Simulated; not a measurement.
# Ba8Pb3Si5 (Si on 62 % of the Pb sites, one arrangement): spectral function in the small cell's zone

Wanted: the spectral function A(k,E) of Ba8Pb3Si5 (Si on 62 % of the Pb sites, one arrangement) along the parent's path.

Main program and level: unnamed code; DFT, PBEsol, plane-wave PAW, default files, scalar-relativistic, in the first sound run; inputs show where later runs differ.

The structure was built from a prototype and need not be the compound's stable phase.

## (1) Set-up

The cell holds 16 atoms: 3 Pb, 5 Si and 8 Ba. Its edges and angles: a = 7.981 Å, b = 7.981 Å, c = 9.874 Å, α = 77.1°, β = 77.1°, γ = 67.2°. It derives from BaPb and BaSi. How the cell was made: substitutional alloy; site: Pb; solute: Si; fraction 0.625; sites picked by the rule 'random', which a small cell need not show; lattice typed at the start.

## (2) Relaxing the atoms

Atoms near a foreign or missing neighbour move off the ideal sites, so they are relaxed first.

Contents of input.yaml:

```yaml
crystal:
  lattice:
    - [-2.5814938482, 6.1256033768, -4.417381095]
    - [-2.5814938482, 6.1256033768, 4.417381095]
    - [7.7444815445, 6.1256033768, 0.0]
  atoms:
    - { symbol: Pb, position: [0.057771945, 0.807771945, 0.28851463] }
    - { symbol: Pb, position: [0.307771945, 0.057771945, 0.78851463] }
    - { symbol: Si, position: [0.557771945, 0.307771945, 0.28851463] }
    - { symbol: Si, position: [0.807771945, 0.557771945, 0.78851463] }
    - { symbol: Si, position: [0.192228055, 0.442228055, 0.21148537] }
    - { symbol: Si, position: [0.442228055, 0.692228055, 0.71148537] }
    - { symbol: Pb, position: [0.692228055, 0.942228055, 0.21148537] }
    - { symbol: Si, position: [0.942228055, 0.192228055, 0.71148537] }
    - { symbol: Ba, position: [0.27522954, 0.02522954, 0.43348636] }
    - { symbol: Ba, position: [0.52522954, 0.27522954, 0.93348636] }
    - { symbol: Ba, position: [0.77522954, 0.52522954, 0.43348636] }
    - { symbol: Ba, position: [0.02522954, 0.77522954, 0.93348636] }
    - { symbol: Ba, position: [0.97477046, 0.22477046, 0.06651364] }
    - { symbol: Ba, position: [0.22477046, 0.47477046, 0.56651364] }
    - { symbol: Ba, position: [0.47477046, 0.72477046, 0.06651364] }
    - { symbol: Ba, position: [0.72477046, 0.97477046, 0.56651364] }
kpoints:
  mp_grid: { grid: [4, 4, 4] }
scf:
  occupations: { method: fermi_dirac, width: 0.05 }
  n_extra_bands: 18
hamiltonian:
  xc: pbesol
  pseudopotentials: { kind: paw }
output:
  forces: true
relax:
  f_tol: 0.04
  max_steps: 40
```

Command:

```sh
dft run input.yaml --threads 8 --pin off --max-ram 12288MiB --backend cpu --events-out ev --progress --plain --runs-dir out
```

Numbers of over 12 decimals in the logs are rounded to 6 here.

The program printed:

```text
scf.n_extra_bands = 18 over 71 filled bands (N_el = 142.0): the run solves 89 bands
Engine: dft, aarch64-unknown-linux-gnu
Pseudopotentials: kind: paw
Pseudopotential: Pb, paw, valence charge 14, recommended cutoff 420 eV (normal), Pb.paw
Pseudopotential: Si, paw, valence charge 4, recommended cutoff 420 eV (normal), Si.paw
Pseudopotential: Ba, paw, valence charge 10, recommended cutoff 420 eV (normal), Ba.paw
Functional definition: PBEsol
  exchange = pbesol_x
  correlation = pbesol_c
Crystal: 16 atoms, lattice volume = 558.824 Å³
Basis set: ecut = 420 eV, 10937 PW (Γ), exchange–correlation on 108×108×144 points (8 copies of the dense FFT grid, shifted against one another)
Bands: 89, of which v1, the nominal top of the filled ones, is band 71 counted from 1 (70 counted from 0)
Symmetry: 1 space group operations
Space group: P1 (ITA 1), of the structure as read, at distance tolerance 8.2e-5 Å
k-points: 36 of 64 (time reversal used)
Non-local potential: Pb, projectors of the file, l = 0: 2, l = 1: 2, l = 2: 2, l = 3: 2
Non-local potential: Si, projectors of the file, l = 0: 2, l = 1: 2, l = 2: 2
Non-local potential: Ba, projectors of the file, l = 0: 3, l = 1: 2, l = 2: 2, l = 3: 2
PAW form: soft (Blöchl's): semilocal exchange-correlation on the pseudo side does not see the compensation charge
PAW frozen core: Pb, regenerated for the run's functional, and the local potential with it (the file was generated under x = pbe(κ = 0.804, μ = 0.219515), c = pbe(β = 0.066725))
PAW frozen core: Si, regenerated for the run's functional, and the local potential with it (the file was generated under x = pbe(κ = 0.804, μ = 0.219515), c = pbe(β = 0.066725))
PAW frozen core: Ba, regenerated for the run's functional, and the local potential with it (the file was generated under x = pbe(κ = 0.804, μ = 0.219515), c = pbe(β = 0.066725))
PAW one-centre angular grid: Pb, 590 points (default); XC on 64 Gauss nodes
PAW one-centre angular grid: Si, 110 points (default); XC on 64 Gauss nodes
PAW one-centre angular grid: Ba, 194 points (default); XC on 64 Gauss nodes
Initial density: superposition of atomic densities (neutral atoms: chi_scale 0, normalization atom), corrected by the library's trained network
Initial wavefunctions: pseudopotential atomic-orbital guess
Functional: x = pbesol(κ = 0.804, μ = 0.123457), c = pbesol(β = 0.046)
SCF iter   1: F=—  HF=-85279.962591 eV  |F-HF|=—  |Δ(HF+E_count)|=         —  Δρ=2.76e-3  dr2=1.16e-1  ethr=1.77e-3  ⟨swp⟩=11.7  Hψ=19309  notcnv=0  defer=41
preconditioner: auto → Resta (q_TF=auto, 2.171 Å⁻¹)  ε∞=3.2  [insulator: Δε(μ)=0.150 eV  Ē_g=11.770 eV  σ=0.050 eV  W_gap=0.52  n_scr=90 (ndim 8)  ℏωp=17.6 eV  f_vac=0.000  D(μ)=4.88/eV (n_scr^D=18)  ε∞_Penn≈3.2]
SCF iter   2: F=—  HF=-85279.940265 eV  |F-HF|=—  |Δ(HF+E_count)|=   2.23e-2  Δρ=1.21e-3  dr2=1.62e-2  ethr=8.15e-5  ⟨swp⟩=3.0  Hψ=5131  notcnv=0  defer=136
SCF iter   3: F=—  HF=-85279.937649 eV  |F-HF|=—  |Δ(HF+E_count)|=   2.62e-3  Δρ=4.19e-4  dr2=1.67e-3  ethr=1.14e-5  ⟨swp⟩=2.0  Hψ=3939  notcnv=0  defer=136
SCF iter   4: F=—  HF=-85279.937763 eV  |F-HF|=—  |Δ(HF+E_count)|=   1.13e-4  Δρ=1.56e-4  dr2=5.25e-4  ethr=1.18e-6  ⟨swp⟩=2.0  Hψ=3735  notcnv=0  defer=137
SCF iter   5: F=—  HF=-85279.937763 eV  |F-HF|=—  |Δ(HF+E_count)|=   3.53e-7  Δρ=6.81e-5  dr2=1.30e-4  ethr=3.70e-7  ⟨swp⟩=2.0  Hψ=3669  notcnv=0  defer=137
SCF iter   6: F=-85279.937758 eV  HF=-85279.937759 eV  |F-HF|=1.02e-6  |Δ(HF+E_count)|=   4.08e-6  Δρ=2.38e-5  dr2=6.65e-6  ethr=2.82e-8  ⟨swp⟩=3.0  Hψ=12084  notcnv=0
SCF 1 converged in 6 iterations: F = -85279.937758 eV  dr2 = 6.65e-6
  greatest PAW one-centre occupation: 0.976 electrons in one spin orbital (limit 2), on the Pb atom at site 1 (counted from 0), in its partial waves of l = 2
relax step   1: F+E_penalty+E_count = -85279.93775781 eV  Δ(F+E_penalty+E_count) = +0.000e0 eV  max|allowed force component| = 1.476e0 eV/Å  Δτ_max = 0.0000 Å  (6 SCF iters, dr2 threshold 4.00e-5 eV, accepted)
Initial density: handed on by an earlier stage of this run
Initial wavefunctions: those handed on with the density
iter 1 solved again at ethr=6.13e-4 eV; its pass at ethr=3.10e-3 eV (dr2=8.71e-1 eV) is discarded
SCF iter   1: F=—  HF=-85281.136530 eV  |F-HF|=—  |Δ(HF+E_count)|=         —  Δρ=6.48e-3  dr2=8.79e-1  ethr=6.13e-4  ⟨swp⟩=1.4  Hψ=15357  notcnv=0  defer=112
preconditioner: auto → Kerker (q_TF=auto, 2.171 Å⁻¹)  [metal: Δε(μ)=0.030 eV  Ē_g=11.778 eV  σ=0.050 eV  W_gap=0.15  n_scr=90 (ndim 8)  ℏωp=17.6 eV  f_vac=0.000  D(μ)=5.43/eV (n_scr^D=22)]
SCF iter   2: F=—  HF=-85281.015342 eV  |F-HF|=—  |Δ(HF+E_count)|=   1.21e-1  Δρ=3.72e-3  dr2=3.55e-1  ethr=6.13e-4  ⟨swp⟩=1.0  Hψ=3083  notcnv=0  defer=112
SCF iter   3: F=—  HF=-85280.948086 eV  |F-HF|=—  |Δ(HF+E_count)|=   6.73e-2  Δρ=6.94e-4  dr2=1.21e-2  ethr=2.50e-4  ⟨swp⟩=3.5  Hψ=5392  notcnv=0  defer=120
SCF iter   4: F=—  HF=-85280.946566 eV  |F-HF|=—  |Δ(HF+E_count)|=   1.52e-3  Δρ=2.08e-4  dr2=1.65e-3  ethr=8.51e-6  ⟨swp⟩=2.7  Hψ=5514  notcnv=0  defer=118
SCF iter   5: F=—  HF=-85280.946321 eV  |F-HF|=—  |Δ(HF+E_count)|=   2.44e-4  Δρ=6.38e-5  dr2=7.77e-5  ethr=1.16e-6  ⟨swp⟩=2.0  Hψ=3622  notcnv=0  defer=118
SCF iter   6: F=-85280.946316 eV  HF=-85280.946321 eV  |F-HF|=4.19e-6  |Δ(HF+E_count)|=   8.50e-7  Δρ=2.02e-5  dr2=8.98e-6  ethr=5.47e-8  ⟨swp⟩=4.0  Hψ=9179  notcnv=0
SCF 2 converged in 6 iterations: F = -85280.946316 eV  dr2 = 8.98e-6
  greatest PAW one-centre occupation: 0.976 electrons in one spin orbital (limit 2), on the Pb atom at site 6 (counted from 0), in its partial waves of l = 2
relax step   2: F+E_penalty+E_count = -85280.94631636 eV  Δ(F+E_penalty+E_count) = -1.009e0 eV  max|allowed force component| = 6.166e-1 eV/Å  Δτ_max = 0.1966 Å  (6 SCF iters, dr2 threshold 1.00e-4 eV, accepted)
SCF iter   1: F=—  HF=-85281.121228 eV  |F-HF|=—  |Δ(HF+E_count)|=         —  Δρ=2.71e-3  dr2=1.51e-1  ethr=1.61e-3  ⟨swp⟩=4.4  Hψ=7301  notcnv=0  defer=97
preconditioner: auto → Kerker (q_TF=auto, 2.171 Å⁻¹)  [metal: Δε(μ)=0.026 eV  Ē_g=11.843 eV  σ=0.050 eV  W_gap=0.13  n_scr=90 (ndim 8)  ℏωp=17.6 eV  f_vac=0.000  D(μ)=5.50/eV (n_scr^D=22)]
SCF iter   2: F=—  HF=-85281.101849 eV  |F-HF|=—  |Δ(HF+E_count)|=   1.94e-2  Δρ=1.68e-3  dr2=6.42e-2  ethr=1.07e-4  ⟨swp⟩=1.4  Hψ=3763  notcnv=0  defer=122
SCF iter   3: F=—  HF=-85281.090302 eV  |F-HF|=—  |Δ(HF+E_count)|=   1.15e-2  Δρ=3.72e-4  dr2=2.34e-3  ethr=4.52e-5  ⟨swp⟩=2.6  Hψ=4274  notcnv=0  defer=122
SCF iter   4: F=—  HF=-85281.089857 eV  |F-HF|=—  |Δ(HF+E_count)|=   4.45e-4  Δρ=1.32e-4  dr2=5.98e-4  ethr=1.65e-6  ⟨swp⟩=2.0  Hψ=3947  notcnv=0  defer=122
SCF iter   5: F=—  HF=-85281.089770 eV  |F-HF|=—  |Δ(HF+E_count)|=   8.67e-5  Δρ=4.08e-5  dr2=5.81e-5  ethr=4.21e-7  ⟨swp⟩=2.0  Hψ=3518  notcnv=0  defer=122
SCF iter   6: F=-85281.089764 eV  HF=-85281.089765 eV  |F-HF|=7.39e-7  |Δ(HF+E_count)|=   5.65e-6  Δρ=1.03e-5  dr2=1.81e-6  ethr=1.67e-8  ⟨swp⟩=4.9  Hψ=9799  notcnv=0
SCF 3 converged in 6 iterations: F = -85281.089764 eV  dr2 = 1.81e-6
relax step   3: F+E_penalty+E_count = -85281.08976384 eV  Δ(F+E_penalty+E_count) = -1.434e-1 eV  max|allowed force component| = 2.696e-1 eV/Å  Δτ_max = 0.1220 Å  (6 SCF iters, dr2 threshold 2.38e-5 eV, accepted)
[...]
relax step   4: F+E_penalty+E_count = -85281.10940168 eV  Δ(F+E_penalty+E_count) = -1.964e-2 eV  max|allowed force component| = 3.921e-2 eV/Å  Δτ_max = 0.0316 Å  (5 SCF iters, dr2 threshold 1.27e-5 eV, accepted)
iter 1 solved again at ethr=8.19e-10 eV; its pass at ethr=3.10e-3 eV (dr2=1.16e-6 eV) is discarded
SCF iter   1: F=—  HF=-85281.109390 eV  |F-HF|=—  |Δ(HF+E_count)|=         —  Δρ=9.50e-6  dr2=1.16e-6  ethr=8.19e-10  ⟨swp⟩=1.9  Hψ=7775  notcnv=0  defer=128
preconditioner: auto → Kerker (q_TF=auto, 2.171 Å⁻¹)  [metal: Δε(μ)=0.050 eV  Ē_g=11.833 eV  σ=0.050 eV  W_gap=0.24  n_scr=90 (ndim 8)  ℏωp=17.6 eV  f_vac=0.000  D(μ)=5.30/eV (n_scr^D=18)]
SCF iter   2: F=—  HF=-85281.109402 eV  |F-HF|=—  |Δ(HF+E_count)|=   1.16e-5  Δρ=6.58e-6  dr2=6.79e-7  ethr=8.18e-10  ⟨swp⟩=1.0  Hψ=3076  notcnv=0  defer=128
SCF iter   3: F=-85281.109402 eV  HF=-85281.109402 eV  |F-HF|=3.15e-8  |Δ(HF+E_count)|=   2.22e-8  Δρ=1.49e-6  dr2=4.90e-8  ethr=7.04e-11  ⟨swp⟩=3.0  Hψ=12036  notcnv=0
SCF 5 converged in 3 iterations: F = -85281.109402 eV  dr2 = 4.90e-8
relax step   5: F+E_penalty+E_count = -85281.10940202 eV  Δ(F+E_penalty+E_count) = -3.441e-7 eV  max|allowed force component| = 3.925e-2 eV/Å  Δτ_max = 0.0000 Å  (3 SCF iters, accepted)
SCF converged after 3 iterations
Free energy (F): -85281.109402 eV
Harris-Foulkes:  -85281.109402 eV  (|F-HF|=3.15e-8)
Internal energy: -85281.064590 eV  (E = F + TS)
E sigma→0 (E₀):  -85281.086996 eV
Entropy (-TS):   -0.044812 eV (-2.801 meV/atom)
Fermi energy:    8.333063 eV
--- Per-component energies (eV) ---
  E_band       = -571.720247
  E_kinetic    = 2421.018707
  E_local      = -6924.251919  (includes V_loc(G=0)·N_el)
  E_nonlocal   = 1649.271613
  E_hartree    = 2663.324974
  E_xc         = -2262.106577
  E_vxc        = -1714.155907  (∫ρ·V_xc dr)
  E_paw        = -74393.926264  (= ΣΔE_a)
  E_vpaw       = -1330.250349  (= ΣTr[D̂ρ^β])
  E_aug_tail   = 0.000158  (compensation charges beyond the density's cutoff)
  E_ewald      = -8435.950901
  E_core_change = 1.555618  (= ΣΔE_core)
  E_smearing   = -0.044812  (= −TS)
  E_closure    = -0.000000  (closes the sum)
  Σ components = -85281.109402   (vs F -85281.109402, Δ=0.00e0)
--- Forces (eV/Å), atoms counted from 1 ---
  atom   1  Pb    -0.01977983     0.00803906     0.03036106
  atom   2  Pb     0.02122267     0.01591795     0.01155422
  atom   3  Si     0.00471788     0.00385108     0.02829225
  atom   4  Si    -0.00577823     0.00519425    -0.00219740
  atom   5  Si     0.00932363    -0.01510590    -0.02187820
  atom   6  Si    -0.01931051     0.00157381    -0.03791178
  atom   7  Pb     0.00593827    -0.01237689    -0.03925302
  atom   8  Si    -0.00684787    -0.00239934     0.02843927
  atom   9  Ba    -0.00448028     0.01007018    -0.00401690
  atom  10  Ba     0.01001971     0.00477231    -0.00223750
  atom  11  Ba    -0.00637328    -0.00749184     0.00949264
  atom  12  Ba     0.00671368     0.01347014     0.00971842
  atom  13  Ba     0.00743348     0.00519752    -0.01714517
  atom  14  Ba    -0.00817696    -0.01043964    -0.00523781
  atom  15  Ba     0.00592084    -0.00262617     0.00929022
  atom  16  Ba    -0.00050609    -0.01760816     0.00271382
  max |Σ_I F_I| component: 3.84e-5 eV/Å
--- Relaxed structure (5 steps of the walk, 5 accepted, 0 SCFs on fresh bases) ---
  F+E_penalty+E_count = -85281.10940202 eV   max|allowed force component| = 3.925e-2 eV/Å
  atoms:
    - { symbol: Pb, position: [0.069695, 0.797576, 0.283922] }
    - { symbol: Pb, position: [0.299683, 0.052461, 0.791914] }
    - { symbol: Si, position: [0.528905, 0.307249, 0.282574] }
    - { symbol: Si, position: [0.794686, 0.541801, 0.773240] }
    - { symbol: Si, position: [0.216025, 0.438856, 0.219928] }
    - { symbol: Si, position: [0.473216, 0.688661, 0.715288] }
    - { symbol: Pb, position: [0.680387, 0.951110, 0.210842] }
    - { symbol: Si, position: [0.935169, 0.220182, 0.720347] }
    - { symbol: Ba, position: [0.265200, 0.031129, 0.441747] }
    - { symbol: Ba, position: [0.522262, 0.287062, 0.927968] }
    - { symbol: Ba, position: [0.771260, 0.511608, 0.436792] }
    - { symbol: Ba, position: [0.029669, 0.767712, 0.921945] }
    - { symbol: Ba, position: [0.967121, 0.243439, 0.069114] }
    - { symbol: Ba, position: [0.229829, 0.476593, 0.570802] }
    - { symbol: Ba, position: [0.489910, 0.707656, 0.061765] }
    - { symbol: Ba, position: [0.726983, 0.976905, 0.571811] }
```

Run time: 2.5 min. Hardware: 8 threads of Arm Neoverse N1, shared host; peak memory 2.9 GiB; 19 min of CPU time.

Step by step:

| step | energy less that of the first step (eV) | largest force component (eV/Å) |
| --- | --- | --- |
| 1 | 0.0000 | 1.4762 |
| 2 | -1.0086 | 0.6166 |
| 3 | -1.1520 | 0.2696 |
| 4 | -1.1716 | 0.0392 |
| 5 | -1.1716 | 0.0393 |

The atoms that moved most (Å):

| atom | dx | dy | dz | length |
| --- | --- | --- | --- | --- |
| Si4 | -0.043 | -0.272 | -0.013 | 0.275 |
| Si3 | 0.030 | -0.216 | 0.125 | 0.252 |
| Si6 | -0.041 | 0.191 | -0.153 | 0.248 |
| Si8 | 0.015 | 0.182 | 0.155 | 0.240 |
| Si5 | 0.013 | 0.177 | -0.120 | 0.214 |
| Ba15 | -0.032 | -0.041 | -0.142 | 0.152 |
| Ba13 | -0.008 | 0.083 | 0.116 | 0.143 |
| Ba12 | -0.081 | -0.090 | -0.053 | 0.132 |

Numbers from this step:

| Property | Result |
| --- | --- |
| free energy | -85281.1094 eV |
| energy at zero smearing | -85281.0870 eV |
| smearing term TS | 0.04481 eV |
| Fermi energy | 8.333 eV |
| symmetry operations | 1 |

The relaxation ends 73 meV an atom lower, with a largest force component of 0.039 eV/Å.

[end of part 1 of 3]

[Logs are printed without paths, hosts, clocks, repeated set-up lines and the standing remarks that a program may print on its own settings, such as how far it seeks lower states.]

[Hosts, paths, dates, database ids (printed as entryN), source tags and the programs' standing remarks are cut or masked in the printed files.]

[Maps of the electrostatic potential energy from the program leave out the sawtooth potential of an applied field or a dipole correction, so their vacuum need not be flat; work functions include it.]
